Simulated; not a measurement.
# Pd/AlN/Re: the effect of an inserted layer, part 4 of 7

The clean Pd/AlN/Re junction against two with a changed interface. The lower electrode is Pd fcc(111), the upper one Re hcp(0001); the barrier is AlN rock salt(111) (N and N faces). In the first transport cell, after relaxation, the nearest pair of electrode and barrier is Pd–N at 1.93 Å, along the normal, at the lower face and Re–N at 1.86 Å, along the normal, at the upper one. Added layers are forced onto the same net, whatever their own spacing. All share a net of side 2.786 Å, which strains the lower electrode by +0.0 %, the upper one by +0.6 % and the barrier by -3.2 %, against typed lattice constants near PBE's. The first steps treat the bulk electrodes alone.

PBE DFT, plane waves, PAW files (the session's first sound run).

So far, transmission at the Fermi level (a spin, zone mean): step 5 (T(E) of the junction, inserted clean, atomic planes in the …) 0.00443.

## Step 6: Conductance on a fine mesh, inserted clean, atomic planes in the barrier 9

Level of this step: PBE DFT, plane waves, PAW files; ballistic transmission by layer matching between semi-infinite leads.

The conductance needs T(E) within ten thermal energies of the Fermi level, on steps under 1.5 kT, and a finer mesh (36×36), since the current can rest on few wavevectors.

input.yaml

```yaml
crystal:
  lattice:
    - [2.786, 0.0, 0.0]
    - [-1.393, 2.4127467749, 0.0]
    - [0.0, 0.0, 65.5618676453]
  atoms:
    - { symbol: Pd, position: [0.66666667, 0.33333333, 0.1067693806] }
    - { symbol: Pd, position: [0.0, 0.0, 0.1415605411] }
    - { symbol: Pd, position: [0.33333333, 0.66666667, 0.1763517016] }
    - { symbol: Pd, position: [0.66666667, 0.33333333, 0.2111428621] }
    - { symbol: Pd, position: [0.0, 0.0, 0.2459340226] }
    - { symbol: Pd, position: [0.33333333, 0.66666667, 0.2807251831] }
    - { symbol: Pd, position: [0.66666667, 0.33333333, 0.3155163436] }
    - { symbol: Pd, position: [0.0, 0.0, 0.3503956463] }
    - { symbol: "N", position: [0.0, 0.0, 0.3798420202] }
    - { symbol: Al, position: [0.33333333, 0.66666667, 0.3960554312] }
    - { symbol: "N", position: [0.66666667, 0.33333333, 0.4148973883] }
    - { symbol: Al, position: [0.0, 0.0, 0.4325944995] }
    - { symbol: "N", position: [0.33333333, 0.66666667, 0.4509057763] }
    - { symbol: Al, position: [0.66666667, 0.33333333, 0.4686791587] }
    - { symbol: "N", position: [0.0, 0.0, 0.4868787019] }
    - { symbol: Al, position: [0.33333333, 0.66666667, 0.5049094352] }
    - { symbol: "N", position: [0.66666667, 0.33333333, 0.5222221997] }
    - { symbol: Re, position: [0.66666667, 0.33333333, 0.5505342529] }
    - { symbol: Re, position: [0.0, 0.0, 0.5864213637] }
    - { symbol: Re, position: [0.66666667, 0.33333333, 0.620511281] }
    - { symbol: Re, position: [0.0, 0.0, 0.6546011983] }
    - { symbol: Re, position: [0.66666667, 0.33333333, 0.6886911156] }
    - { symbol: Re, position: [0.0, 0.0, 0.7227810329] }
    - { symbol: Re, position: [0.66666667, 0.33333333, 0.7568709502] }
    - { symbol: Re, position: [0.0, 0.0, 0.7909608675] }
    - { symbol: Re, position: [0.66666667, 0.33333333, 0.8250507848] }
    - { symbol: Re, position: [0.0, 0.0, 0.8591407021] }
    - { symbol: Re, position: [0.66666667, 0.33333333, 0.8932306194] }
kpoints:
  mp_grid: { grid: [12, 12, 1] }
scf:
  occupations: { method: fermi_dirac, width: 0.1 }
  max_iter: 150
hamiltonian:
  xc: pbe
output:
  transmission:
    kmesh: [36, 36]
    e_range: [-0.26, 0.27]
    de: 0.0375
    leads: [[3, 4], [22, 24]]
```

The run is started by

```
$ dft run input.yaml --threads 4 --pin off --max-ram 10240MiB --backend cpu --events-out ev --progress --plain --runs-dir out
```

Numbers of over 12 decimals in the logs are rounded to 6 here.

Log:

```text
[...]
Crystal: 28 atoms, lattice volume = 440.701 Å³
Basis set: ecut = 420 eV, 8715 PW (Γ)
Bands: 208, of which v1, the nominal top of the filled ones, is band 173 counted from 1 (172 counted from 0)
Symmetry: 6 space group operations
[...]
k-points: 19 of 144 (time reversal used)
[...]
SCF iter   1: F=—  HF=-179408.130510 eV  |F-HF|=—  |Δ(HF+E_count)|=         —  Δρ=3.97e-2  dr2=8.62e2  ethr=1.77e-3  ⟨swp⟩=7.3  Hψ=16469  notcnv=0  defer=76
[...]
SCF iter  13: F=-179406.936471 eV  HF=-179406.936471 eV  |F-HF|=1.84e-8  |Δ(HF+E_count)|=   2.27e-9  Δρ=1.41e-6  dr2=2.06e-8  ethr=2.89e-11  ⟨swp⟩=2.0  Hψ=7264  notcnv=0
SCF 1 converged in 13 iterations: F = -179406.936471 eV  dr2 = 2.06e-8
[...]
transmission: 712 of 7112 steps passed
transmission: 1423 of 7112 steps passed
[...]
transmission: 7112 of 7112 steps passed
SCF converged after 13 iterations
Free energy (F): -179406.936471 eV
[...]
Internal energy: -179406.072441 eV  (E = F + TS)
E sigma→0 (E₀):  -179406.504456 eV
Entropy (-TS):   -0.864030 eV (-30.858 meV/atom)
Fermi energy:    14.982099 eV
[...]
--- Band table (eV; the first three rows and the last of 19) ---
  k-point 0: bands = [... 169 lower, 14.2361, 14.2361, 14.3288, 14.3288, 14.4070, 14.4070, 14.4852, 14.6615, ... 31 higher]
  k-point 1: bands = [... 169 lower, 14.1676, 14.2123, 14.2267, 14.3025, 14.3573, 14.4107, 14.4725, 14.4875, ... 31 higher]
  k-point 2: bands = [... 169 lower, 14.2670, 14.3107, 14.3621, 14.4307, 14.4321, 14.4355, 14.5469, 14.6049, ... 31 higher]
  k-point 18: bands = [... 169 lower, 14.8445, 14.8587, 14.9097, 14.9587, 15.0478, 15.4379, 15.7408, 16.0316, ... 31 higher]
--- Transmission ---
  basis      : 61 plane waves across, 56 finite elements along
  points     : 127, standing for a mesh of 36 x 36
  filling    : by the input's occupations and mesh, since the crystals that have channels conduct as metals do. If one of these is a semiconductor, that mesh has misplaced its level
[...]
filled         : 24.3 meV over the level at which it is neutral
    channels       : 1.329475e0 a spin
    conductance    : 1.5386e15 S/m² at 300 K; may be off by some 0.0 % by where its bands' edges are placed, 1.8 % from the k-mesh, 8.1 % from the distance to neutral
    slowest decay  : 0.1250 /Å at (0.3611, 0.2778)
[...]
filled         : 19.1 meV over the level at which it is neutral
    channels       : 1.296296e0 a spin
[...]
slowest decay  : 0.0380 /Å at (0.0556, 0.0000)
  junction   : crystal 0 to crystal 1, 15.68 to 44.73 Å
    transmission   : 6.944126e-3 a spin
    conductance    : 1.0349e13 S/m² at 300 K (8.2319e12 on every other point, 1.0120e13 on every other energy)
    error estimate : 2.2 % from the energy spacing and 0.9 % from band edges of the leads and from resonances (wavevectors taken as independent; lower de), 22.4 % from the k-mesh, 100.9 % from the steps of its leads' Hamiltonians or their offsets (lay more layers), 20.9 % from the distance to neutral
    resistance     : 9.5972e-2 Ω µm² beyond half of each lead's own
```

Elapsed: 6 min, on 4 threads of Arm Neoverse V1, shared host; peak memory 2.7 GiB; 17 min of CPU time.

Numbers from this step:

```yaml
transmission_at_the_fermi_level_a_spin_zone_mean: 0.006944
channels_of_the_lower_lead: 1.329
ballistic_conductance_of_the_lower_lead: 1.54e15 S/m²
ballistic_conductance_of_the_upper_lead: 1.50e15 S/m²
junction_conductance: 1.03e13 S/m²
error_estimates_by_source_in_the_log_s_order: 2.2, 0.9, 22.4, 100.9, 20.9 %
resistance_area_product_beyond_the_leads: 0.09597 Ω um²
```

One spin. Table of transmission, zone mean by energy, zero at the Fermi level:

```
energy (eV)  transmission, zone mean
     -0.260                   0.0154
     -0.223                   0.0150
     -0.185                   0.0164
     -0.147                   0.0123
     -0.110                   0.0134
     -0.072                   0.0142
     -0.035                   0.0119
      0.003                  0.00694
      0.040                  0.00820
      0.077                  0.00291
      0.115                  0.00219
      0.152                  0.00164
      0.190                  0.00150
      0.228                  0.00156
      0.265                  0.00121
```

One spin. Table of open channels, zone mean by energy, zero at the Fermi level:

```
energy (eV)  lower lead  upper lead
     -0.260        1.90        1.39
     -0.223        1.94        1.33
     -0.185        1.92        1.31
     -0.147        1.92        1.34
     -0.110        1.81        1.29
     -0.072        1.72        1.30
     -0.035        1.46        1.32
      0.003        1.33        1.30
      0.040        1.13        1.32
      0.077        1.04        1.31
      0.115       0.904        1.27
      0.152       0.853        1.29
      0.190       0.728        1.29
      0.228       0.709        1.26
      0.265       0.478        1.29
```

Transmission over k1 and k2. At 0.0025 eV from the Fermi level.

Ten even steps from '_' (0.0000) to '@' (0.0623), each cell a mean:
```
________________________________________________________________________
______________..________________________________________________________
________--..__@@++::::----::::**##......________________________________
________::==__....##::++::::++@@....____==..____________________________
________--%%::______..==..::==..________==##::__________________________
________::::**::__________________________##::::..______________________
________----..@@____________________________%%::::::..__________________
________::::..==..____________====..__________::::::::..________________
________--++**@@__________==____..____..--________##::**++::____________
________::%%--____________**..____..____::++__________::::%%____________
________--________________________......______________________..::______
__________..__++______________--__..__....__..--____________..++::______
______________++++##::::______..++..________..**__________==##%%--______
________________..::::**::..__________..++==____________..%%..::::______
____________________::--::::++____________________________**..----______
______________________..::::++--__________________________**::::--______
__________________________..::@@______________..____________**++::______
______________________________--##..______++@@::::%%::--____..%%--______
__________________________________..____%%@@::::::::::++++%%____::______
____________________________________::..__::..............::__..::______
________________________________________________________________________
________________________________________________________________________
```
Columns: k1 (b1) from -0.5 to 0.472; rows upwards: k2 (b2) from -0.5 to 0.472.

G = 1.0e13 S/m² (1/G = 0.0966 Ω µm²). The largest error estimate is 101 %, from the leads' potential steps. In the worse lead the potential repeats within 25.3 meV, which the program flags as too much for a lead, so G carries that doubt. By hand, Landauer's formula with T at one energy: G = (e²/h) ΣT / A = 3.874e-5 S × 0.0139 / 6.722 Å² = 8.0e12 S/m², with T summed over both spins. The printed value averages T over the Fermi window and is 1.3 times this.

[end of part 4 of 7]

[Logs are printed without paths, hosts, clocks, repeated set-up lines and the standing remarks that a program may print on its own settings, such as how far it seeks lower states.]

[Hosts, paths, dates, database ids (printed as entryN), source tags and the programs' standing remarks are cut or masked in the printed files.]
